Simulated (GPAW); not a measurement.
An input for GPAW 26.7.0 (SrCl2 (1T monolayer)):

```python
import json
import numpy as np
from gpaw.mpi import world
from gpaw import GPAW

calc = GPAW('gs.gpw').fixed_density(kpts={'size': (9, 9, 1), 'gamma': True},
    nbands=88,
    convergence={'bands': 76},
    txt='nscf.txt')
calc.write('full.gpw', mode='all')
res = {}
kpts = calc.get_ibz_k_points()
res['kpts'] = kpts
res['eigenvalues'] = [calc.get_eigenvalues(kpt=k) for k in range(len(kpts))]
res['n_electrons'] = calc.get_number_of_electrons()

if world.rank == 0:
    with open('result.json', 'w') as f:
        json.dump(res, f, default=lambda x: x.tolist())
```

```sh
mpirun -n 8 gpaw python run.py
```

The stored states that it reads are on a 9×9×1 mesh. The cell holds 3 atoms: 1 Sr and 2 Cl. Cell: a = 4.305 Å, b = 4.305 Å, c = 14.400 Å, α = 90.0°, β = 90.0°, γ = 120.0°. Vacuum lies along c.

Estimate wall time and host memory on 8 MPI ranks of Intel Xeon Platinum 8375C at 2.90GHz (Ice Lake), shared host.

It took 36 s; on shared hardware allow 18 s to 72 s. Peak host memory was 1.6 GiB.

[Paths, hosts, dates, memory and timing lines, banners, echoed tables and standing remarks are left out of the program output.]

[Logs are printed without paths, hosts, clocks, repeated set-up lines and the standing remarks that a program may print on its own settings, such as how far it seeks lower states.]

[Runs of the session that timed out or met a known fault of the program may be left out.]

[Hosts, paths, dates, database ids (printed as entryN), source tags and the programs' standing remarks are cut or masked in the printed files.]
